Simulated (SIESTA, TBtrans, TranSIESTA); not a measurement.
**Green-function transport: Bi chain with an O atom on top of one atom**

Aim: the current through Bi chain with an O atom on top of one atom as the bias grows, with the potential solved under bias. The current runs along the third cell vector; the first and last atoms are layers of the leads.

Program: SIESTA 5.4.2, TranSIESTA 5.4.2 and TBtrans 5.4.2. Level of theory: PBE, numerical atomic orbitals (DZP), PseudoDojo norm-conserving files converted to PSML; Green functions with half-infinite leads, in the first sound run; inputs show where later runs differ. Results are calculated unless marked as measured.

## 1. The structure

The cell holds 12 atoms: 11 Bi and 1 O. Its edges and angles: a = 9.000 Å, b = 9.000 Å, c = 31.900 Å, α = 90.0°, β = 90.0°, γ = 90.0°. Regions: left electrode layer, 3 atoms (3 Bi); scattering region, 6 atoms (5 Bi and 1 O); right electrode layer, 3 atoms (3 Bi). Vacuum lies along a and b. The structure's axis is c.

Coordinates:

```cif
data_structure
_symmetry_space_group_name_H-M 'P 1'
_symmetry_Int_Tables_number 1
_cell_length_a 9.0000
_cell_length_b 9.0000
_cell_length_c 31.9000
_cell_angle_alpha 90.000
_cell_angle_beta 90.000
_cell_angle_gamma 90.000
_cell_volume 2583.90
loop_
_atom_site_label
_atom_site_type_symbol
_atom_site_fract_x
_atom_site_fract_y
_atom_site_fract_z
_atom_site_occupancy
Bi1 Bi 0.50000 0.50000 0.04545 1
Bi2 Bi 0.50000 0.50000 0.13636 1
Bi3 Bi 0.50000 0.50000 0.22727 1
Bi4 Bi 0.50000 0.50000 0.31818 1
Bi5 Bi 0.50000 0.50000 0.40909 1
Bi6 Bi 0.50000 0.50000 0.50000 1
O7 O 0.70358 0.50000 0.50000 1
Bi8 Bi 0.50000 0.50000 0.59091 1
Bi9 Bi 0.50000 0.50000 0.68182 1
Bi10 Bi 0.50000 0.50000 0.77273 1
Bi11 Bi 0.50000 0.50000 0.86364 1
Bi12 Bi 0.50000 0.50000 0.95455 1
```

## 2. One principal layer of the lead

First the electrode alone: a periodic run of one principal layer, saved for the self-energies. Its Fermi level is the reference for all that follows.

File ELEC.fdf:

```
SystemLabel ELEC
NumberOfAtoms 3
NumberOfSpecies 2
%block ChemicalSpeciesLabel
  1 83 Bi
  2 8 O
%endblock ChemicalSpeciesLabel
LatticeConstant 1.0 Ang
%block LatticeVectors
  9.000000 0.000000 0.000000
  0.000000 9.000000 0.000000
  0.000000 0.000000 8.700000
%endblock LatticeVectors
AtomicCoordinatesFormat Ang
%block AtomicCoordinatesAndAtomicSpecies
  4.500000 4.500000 1.450000 1
  4.500000 4.500000 4.350000 1
  4.500000 4.500000 7.250000 1
%endblock AtomicCoordinatesAndAtomicSpecies
XC.Functional GGA
XC.Authors PBE
PAO.BasisSize DZP
PAO.EnergyShift 0.01 Ry
PAO.SplitNorm 0.15
Mesh.Cutoff 300 Ry
ElectronicTemperature 300 K
Spin non-polarized
MaxSCFIterations 200
SCF.MustConverge true
SCF.DM.Tolerance 0.0001
SCF.H.Tolerance 0.001 eV
SCF.Mixer.Method Pulay
SCF.Mixer.Weight 0.1
SCF.Mixer.History 10
WriteMullikenPop 1
%block kgrid.MonkhorstPack
  1 0 0 0.0
  0 1 0 0.0
  0 0 36 0.0
%endblock kgrid.MonkhorstPack
Diag.ParallelOverK true
TS.HS.Save true
TS.DE.Save true
```

Command:

```sh
$ OMP_NUM_THREADS=1 mpirun -n 4 siesta ELEC.fdf > main.lead.out
```

Output:

```text
[set-up: chosen lines alone; mixer, timer, moment and ruler lines and repeats of a warning are left out throughout]
                           *  WELCOME TO SIESTA  *
reinit: Reading from file ELEC.fdf
reinit: System Label: ELEC
Semicore shell(s) with 10 electrons included in the valence for Bi
%block PAO.Basis                 # Define Basis set
# WARNING: This information might be incomplete!
Bi                    4                    # Species label, number of l-shells
 n=6   0   2                         # n, l, Nzeta
   5.149      3.703
   1.000      1.000
 n=6   1   2                         # n, l, Nzeta
   7.025      5.165
   1.000      1.000
 n=5   2   1                         # n, l, Nzeta
   3.455
   1.000
 n=6   2   1                         # n, l, Nzeta
   7.025
   1.000
O                     2                    # Species label, number of l-shells
 n=2   0   2                         # n, l, Nzeta
   3.532      2.299
   1.000      1.000
 n=2   1   2 P   1                   # n, l, Nzeta, Polarization, NzetaPol
   4.300      2.782
   1.000      1.000
%endblock PAO.Basis
siesta: System type = chain
initatomlists: Number of atoms, orbitals, and projectors:      3    54    54
redata: Spin configuration                          = none
redata: Mesh Cutoff                                 =   300.0000 Ry
redata: Max. number of SCF Iter                     =      200
Total number of electrons:    45.000000
siesta: k-grid: Number of k-points = 19
Attempting to read DM from file... Failed...
InitMesh: MESH = 96 x 96 x 96 = 884736
InitMesh: Mesh cutoff (required, used) =   300.000   314.456 Ry
[...]
iscf     Eharris(eV)        E_KS(eV)     FreeEng(eV)     dDmax    Ef(eV) dHmax(eV)
   scf:    1    -6694.030230    -6690.464795    -6690.470389  0.556142 -3.393811  3.297494
   scf:    2    -6690.617899    -6690.542220    -6690.548029  0.022308 -3.490520  2.825766
   scf:    3    -6690.924713    -6690.766903    -6690.772632  0.136041 -4.088709  0.116356
   scf:    4    -6690.766216    -6690.766582    -6690.772381  0.004092 -4.117350  0.179596
   scf:    5    -6690.768762    -6690.767739    -6690.773487  0.010478 -4.026528  0.018495
   scf:    6    -6690.767754    -6690.767752    -6690.773483  0.001850 -4.035967  0.022778
   scf:    7    -6690.767772    -6690.767763    -6690.773496  0.000744 -4.031185  0.001374
mix: Pulay -- inversion failed, > SVD [rank/size] 4 / 6
   scf:    8    -6690.767763    -6690.767763    -6690.773496  0.000035 -4.030996  0.000535
SCF Convergence by DM+H criterion
max |DM_out - DM_in|         :     0.0000345508
max |H_out - H_in|      (eV) :     0.0005345298
SCF cycle converged after 8 iterations
[...]
siesta: E_KS(eV) =            -6690.7678
[...]
Max    0.000000    constrained
[...]
siesta: Final energy (eV):
siesta:  Band Struct. =    -928.324698
siesta:       Kinetic =    3190.278934
siesta:       Hartree =    4118.947631
siesta:         Edftu =       0.000000
siesta:       Eso     =       0.000000
siesta:    Ext. field =       0.000000
siesta:         Exch. =   -1656.347046
siesta:         Corr. =    -108.314214
siesta:     Bulk bias =       0.000000
siesta:   Exch.-corr. =   -1764.661261
siesta:  Ion-electron =  -11339.373034
siesta:       Ion-ion =    -895.960033
siesta:       Ekinion =       0.000000
siesta: D3 dispersion =       0.000000
siesta:         Total =   -6690.767763
siesta:         Fermi =      -4.030996
[...]
WARNING: BASIS_ENTHALPY and BASIS_HARRIS_ENTHALPY files are deprecated. They will be removed in future releases.
[...]
Mulliken Atomic Populations:
Atom #   charge [q] valence [e]  Species
     1     0.000000   15.000000  Bi
     2    -0.000000   15.000000  Bi
     3    -0.000000   15.000000  Bi
--------------------
 Total     0.000000
[...]
Job completed
Job completed
```

Elapsed: 3.5 s, on 4 MPI ranks of Arm Neoverse V1, shared host; peak memory 0.75 GiB.

This step gave:

* free energy: -6690.7735 eV
* Fermi energy: -4.031 eV
* orbitals: 54
* largest coupling past the next principal layer: 0 eV

SIESTA lists orbital radii in bohr. The longest on the lead's atoms, 7.03 bohr, is 3.72 Å, so two such orbitals overlap up to 7.43 Å; the nearest atoms of layers two apart are 11.60 Å apart. The projectors of the pseudopotentials let the Hamiltonian reach a little farther than the overlap.

The open system couples each principal layer to its neighbours alone. The stored Hamiltonian has no element past the next layer.

## 3. Self-consistent junction, 0 V

This step: PBE, numerical atomic orbitals (DZP), PseudoDojo norm-conserving files converted to PSML; open system by non-equilibrium Green functions (TranSIESTA 5.4.2).

Now the junction itself. A periodic cycle gives a start, then the density is found from Green functions with open boundaries, summed on a complex contour that starts below the deepest valence shell.

File DEV.fdf:

```
SystemLabel DEV
NumberOfAtoms 12
NumberOfSpecies 2
%block ChemicalSpeciesLabel
  1 83 Bi
  2 8 O
%endblock ChemicalSpeciesLabel
LatticeConstant 1.0 Ang
%block LatticeVectors
  9.000000 0.000000 0.000000
  0.000000 9.000000 0.000000
  0.000000 0.000000 31.900000
%endblock LatticeVectors
AtomicCoordinatesFormat Ang
%block AtomicCoordinatesAndAtomicSpecies
  4.500000 4.500000 1.450000 1
  4.500000 4.500000 4.350000 1
  4.500000 4.500000 7.250000 1
  4.500000 4.500000 10.150000 1
  4.500000 4.500000 13.050000 1
  4.500000 4.500000 15.950000 1
  6.332200 4.500000 15.950000 2
  4.500000 4.500000 18.850000 1
  4.500000 4.500000 21.750000 1
  4.500000 4.500000 24.650000 1
  4.500000 4.500000 27.550000 1
  4.500000 4.500000 30.450000 1
%endblock AtomicCoordinatesAndAtomicSpecies
XC.Functional GGA
XC.Authors PBE
PAO.BasisSize DZP
PAO.EnergyShift 0.01 Ry
PAO.SplitNorm 0.15
Mesh.Cutoff 300 Ry
ElectronicTemperature 300 K
Spin non-polarized
MaxSCFIterations 200
SCF.MustConverge true
SCF.DM.Tolerance 0.002
SCF.H.Tolerance 0.03 eV
TS.SCF.DM.Tolerance 0.0001
TS.SCF.H.Tolerance 2.205e-04 Ry
SCF.Mixer.Method Pulay
SCF.Mixer.Weight 0.1
SCF.Mixer.History 10
WriteMullikenPop 1
%block kgrid.MonkhorstPack
  1 0 0 0.0
  0 1 0 0.0
  0 0 5 0.0
%endblock kgrid.MonkhorstPack
%block TS.Elecs
  Left
  Right
%endblock TS.Elecs
%block TS.Elec.Left
  HS ELEC.TSHS
  DM-init bulk
  chemical-potential Left
  semi-inf-direction -A3
  electrode-position 1
  bulk true
  Eta 0.0001 eV
  Out-of-core true
  tbt.Out-of-core false
%endblock TS.Elec.Left
%block TS.Elec.Right
  HS ELEC.TSHS
  DM-init bulk
  chemical-potential Right
  semi-inf-direction +A3
  electrode-position end -1
  bulk true
  Eta 0.0001 eV
  Out-of-core true
  tbt.Out-of-core false
%endblock TS.Elec.Right
%block TS.ChemPots
  Left
  Right
%endblock TS.ChemPots
%block TS.ChemPot.Left
  mu V/2
  contour.eq
    begin
      C-Left
      T-Left
    end
%endblock TS.ChemPot.Left
%block TS.Contour.C-Left
  part circle
  from -50.0 eV + V/2 to -10 kT + V/2
  points 25
  method g-legendre
%endblock TS.Contour.C-Left
%block TS.Contour.T-Left
  part tail
  from prev to inf
  points 10
  method g-fermi
%endblock TS.Contour.T-Left
%block TS.ChemPot.Right
  mu -V/2
  contour.eq
    begin
      C-Right
      T-Right
    end
%endblock TS.ChemPot.Right
%block TS.Contour.C-Right
  part circle
  from -50.0 eV - V/2 to -10 kT - V/2
  points 25
  method g-legendre
%endblock TS.Contour.C-Right
%block TS.Contour.T-Right
  part tail
  from prev to inf
  points 10
  method g-fermi
%endblock TS.Contour.T-Right
TS.Elecs.Neglect.Principal true
TS.Contours.Eq.Pole 2.5 eV
%block TS.Contours.nEq
  neq
%endblock TS.Contours.nEq
%block TS.Contour.nEq.neq
  part line
  from -|V|/2 - 5 kT to |V|/2 + 5 kT
  delta 0.02 eV
  method mid-rule
%endblock TS.Contour.nEq.neq
SaveElectrostaticPotential true
DM.UseSaveDM true
SolutionMethod transiesta
TS.Voltage 0 eV
TS.SCF.dQ.Converge false
TS.Contours.nEq.Eta 0.005 eV
```

Command:

```sh
$ OMP_NUM_THREADS=1 mpirun -n 4 siesta DEV.fdf > main.scf0.out
```

Output:

```text
[set-up: chosen lines alone; mixer, timer, moment and ruler lines and repeats of a warning are left out throughout]
                           *  WELCOME TO SIESTA  *
reinit: Reading from file DEV.fdf
reinit: System Label: DEV
Semicore shell(s) with 10 electrons included in the valence for Bi
# WARNING: This information might be incomplete!
siesta: System type = chain
initatomlists: Number of atoms, orbitals, and projectors:     12   211   211
redata: Spin configuration                          = none
redata: Mesh Cutoff                                 =   300.0000 Ry
redata: Max. number of SCF Iter                     =      200
Total number of electrons:   171.000000
siesta: k-grid: Number of k-points = 3
ts: Voltage                                         =    0.0000 Volts
ts: Electronic temperature                          =  300.000000 K
ts: Solution method                                 =    BTD
ts:           >> Electrodes <<
ts: >> Left
ts:   Semi-infinite direction for electrode         = negative wrt. E3
ts:   Chemical shift                                =    0.000000 eV
ts:   Electronic temperature                        =  300.000000 K
ts:   Bulk H, S in electrode region                 =    T
ts: >> Right
ts:   Semi-infinite direction for electrode         = positive wrt. E3
ts:   Chemical shift                                =    0.000000 eV
ts:   Electronic temperature                        =  300.000000 K
ts:   Bulk H, S in electrode region                 =    T
ts:            >> Residual contour <<
ts:    Number of poles                              =   16
ts:          >> Equilibrium contour <<
 Left principal cell is perfect!
 Right principal cell is perfect!
Attempting to read DM, EDM from TSDE file... Failed...
Attempting to read DM from file... Failed...
transiesta: Initialization run using siesta
InitMesh: MESH = 96 x 96 x 360 = 3317760
InitMesh: Mesh cutoff (required, used) =   300.000   314.456 Ry
[...]
iscf     Eharris(eV)        E_KS(eV)     FreeEng(eV)     dDmax    Ef(eV) dHmax(eV)
   scf:    1   -24963.473110   -24970.308874   -24970.347831  0.812825 -3.454844 22.403966
   scf:    2   -24970.816781   -24973.671764   -24973.710088  0.279476 -3.372694 12.705328
   scf:    3   -24977.041061   -24976.736672   -24976.773630  0.123673 -3.572253  9.252229
   scf:    4   -24971.558502   -24977.232711   -24977.264832  0.365164 -3.703965 12.468524
   scf:    5   -24979.580470   -24978.987217   -24979.020642  0.180125 -3.713125  4.500502
   scf:    6   -24892.387259   -24948.844508   -24948.882716  0.970697 -3.905834 45.323621
   scf:    7   -24975.880876   -24979.246749   -24979.280895  0.993132 -4.038794  3.867041
   scf:    8   -24976.303931   -24978.031313   -24978.067438  0.080834 -4.114905 10.345042
   scf:    9   -24979.566526   -24979.506249   -24979.542310  0.162412 -4.110218  0.302439
   scf:   10   -24979.491751   -24979.503718   -24979.539772  0.014329 -4.111143  0.592932
   scf:   11   -24979.508824   -24979.509523   -24979.546834  0.026687 -4.101250  0.107992
   scf:   12   -24979.499549   -24979.506669   -24979.543859  0.009215 -4.101136  0.483692
   scf:   13   -24979.506495   -24979.509533   -24979.546669  0.013037 -4.098281  0.188117
   scf:   14   -24979.509569   -24979.509555   -24979.546748  0.002044 -4.097128  0.180681
   scf:   15   -24979.510076   -24979.510077   -24979.547232  0.002557 -4.096298  0.017555
   scf:   16   -24979.510038   -24979.510064   -24979.547201  0.000452 -4.096329  0.049935
   scf:   17   -24979.510090   -24979.510094   -24979.547236  0.000969 -4.096180  0.001594
SCF Convergence by DM+H criterion
max |DM_out - DM_in|         :     0.0009686867
max |H_out - H_in|      (eV) :     0.0015941240
SCF cycle converged after 17 iterations
[...]
*  WELCOME TO TRANSIESTA  *
[...]
transiesta: Initializing bulk DM in electrodes.
[...]
transiesta: Charge distribution, target =    171.00000
Total charge                  [Q]  :    170.97405
Device                        [D]  :     80.14090
Left                          [E1] :    44.11515
Left                 / device [C1] :     0.85900
Right                         [E2] :    44.11515
Right                / device [C2] :     0.85900
Other                         [O]  :      0.88485
Excess charge                [dQ]  : -2.59472E-02
ts-q:         D        E1        C1        E2        C2         dQ
ts-q:    80.096    44.115     0.850    44.115     0.851 -0.883E-01
[...]
iscf     Eharris(eV)        E_KS(eV)     FreeEng(eV)     dDmax    Ef(eV) dHmax(eV)
ts-scf:    1   -28867.872132   -28868.117158   -28868.117158  0.042558 -4.096180  0.437867
ts-q:    80.260    44.115     0.868    44.115     0.868  0.111E+00
ts-scf:    2   -28870.260346   -28869.232733   -28869.232733  0.018823 -4.096180  0.834170
ts-q:    80.142    44.115     0.861    44.115     0.860 -0.217E-01
ts-scf:    3   -28867.914088   -28868.590611   -28868.590611  0.015653 -4.096180  0.186432
ts-q:    80.154    44.115     0.861    44.115     0.861 -0.852E-02
ts-scf:    4   -28868.711102   -28868.650825   -28868.650825  0.002670 -4.096180  0.053750
ts-q:    80.156    44.115     0.862    44.115     0.862 -0.481E-02
ts-scf:    5   -28868.701283   -28868.676032   -28868.676032  0.002205 -4.096180  0.038254
ts-q:    80.156    44.115     0.862    44.115     0.863 -0.416E-02
ts-scf:    6   -28868.685759   -28868.680899   -28868.680899  0.001402 -4.096180  0.030387
ts-q:    80.155    44.115     0.863    44.115     0.863 -0.397E-02
ts-scf:    7   -28868.683507   -28868.682208   -28868.682208  0.001689 -4.096180  0.017218
ts-q:    80.155    44.115     0.863    44.115     0.863 -0.336E-02
ts-scf:    8   -28868.686899   -28868.684556   -28868.684556  0.002337 -4.096180  0.003919
ts-q:    80.154    44.115     0.863    44.115     0.863 -0.373E-02
ts-scf:    9   -28868.685515   -28868.685042   -28868.685042  0.000570 -4.096180  0.003015
ts-q:    80.154    44.115     0.863    44.115     0.863 -0.370E-02
ts-scf:   10   -28868.685157   -28868.685099   -28868.685099  0.000007 -4.096180  0.002720
SCF Convergence by DM+H criterion
max |DM_out - DM_in|         :     0.0000069635
max |H_out - H_in|      (eV) :     0.0027195705
     Q(TS) - Q(dev)          :    -0.0036956388
SCF cycle converged after 10 iterations
[...]
siesta: E_KS(eV) =           -24979.6397
[...]
Max    6.006761    constrained
[...]
Max    6.006761    constrained
[...]
transiesta: Charge distribution, target =    171.00000
Total charge                  [Q]  :    170.99630
Device                        [D]  :     80.15441
Left                          [E1] :    44.11515
Left                 / device [C1] :     0.86337
Right                         [E2] :    44.11515
Right                / device [C2] :     0.86337
Other                         [O]  :      0.88485
Excess charge                [dQ]  : -3.69564E-03
[...]
siesta: Final energy (eV):
siesta:  Band Struct. =   -3495.749234
siesta:       Kinetic =   12003.669664
siesta:       Hartree =   15815.172659
siesta:         Edftu =       0.000000
siesta:       Eso     =       0.000000
siesta:    Ext. field =       0.000000
siesta:         Exch. =   -6180.871699
siesta:         Corr. =    -404.323250
siesta:     Bulk bias =       0.000000
siesta:   Exch.-corr. =   -6585.194949
siesta:  Ion-electron =  -43271.977252
siesta:       Ion-ion =   -2941.309791
siesta:       Ekinion =       0.000000
siesta: D3 dispersion =       0.000000
siesta:         Total =  -24979.639668
ts:         E-dN  =       0.000000
ts:     Band Stru =   -1642.057481
ts:       Kinetic =    5626.895449
ts:      Ion-elec =  -40784.248468
ts:         Total =  -28868.685099
siesta:         Fermi =      -4.096180
siesta: Atomic forces (eV/Ang):
siesta:      1    0.000030   -0.000000    0.001654
siesta:      2    0.001418    0.000000    0.005597
siesta:      3   -0.023028   -0.000000   -0.184894
siesta:      4   -0.008258   -0.000000    0.641015
siesta:      5    0.056565   -0.000000   -1.769469
siesta:      6   -6.006761    0.000000   -0.000002
siesta:      7    5.946876    0.000000   -0.000004
siesta:      8    0.056564   -0.000000    1.769512
siesta:      9   -0.008258    0.000000   -0.640987
siesta:     10   -0.023028   -0.000000    0.184883
siesta:     11    0.001418   -0.000000   -0.005628
siesta:     12    0.000030    0.000000   -0.001676
siesta: ----------------------------------------
siesta:    Tot   -0.006433   -0.000000    0.000000
[...]
WARNING: BASIS_ENTHALPY and BASIS_HARRIS_ENTHALPY files are deprecated. They will be removed in future releases.
[...]
Mulliken Atomic Populations:
Atom #   charge [q] valence [e]  Species
     1     0.000000   15.000000  Bi
     2    -0.000018   15.000018  Bi
     3     0.010755   14.989245  Bi
     4     0.004406   14.995594  Bi
     5     0.022121   14.977879  Bi
     6     0.374496   14.625504  Bi
     7    -0.445333    6.445333  O
     8     0.022113   14.977887  Bi
     9     0.004417   14.995583  Bi
    10     0.010757   14.989243  Bi
    11    -0.000018   15.000018  Bi
    12    -0.000000   15.000000  Bi
--------------------
 Total     0.003696
[...]
dhscf: Vacuum level (max, mean) =    0.865192    0.060582 eV
[...]
Job completed
Job completed
```

It took 26 s on 4 MPI ranks; peak memory 1.1 GiB.

This step gave:

- orbitals: 211
- excess charge of the open region: -0.0037 e

The open region is not held to a fixed charge; it ends 0.0037 electron under neutrality, which is small. The largest force on an atom between the electrode layers and over 3 Å from them is 6.0 eV/Å, so this geometry lies far from its minimum at this level.

[end of part 1 of 5]

[Logs are printed without paths, hosts, clocks, repeated set-up lines and the standing remarks that a program may print on its own settings, such as how far it seeks lower states.]

[Hosts, paths, dates, database ids (printed as entryN), source tags and the programs' standing remarks are cut or masked in the printed files.]

[The hand estimate by Mott's formula is printed only where it lies within 25 % of the full integral.]
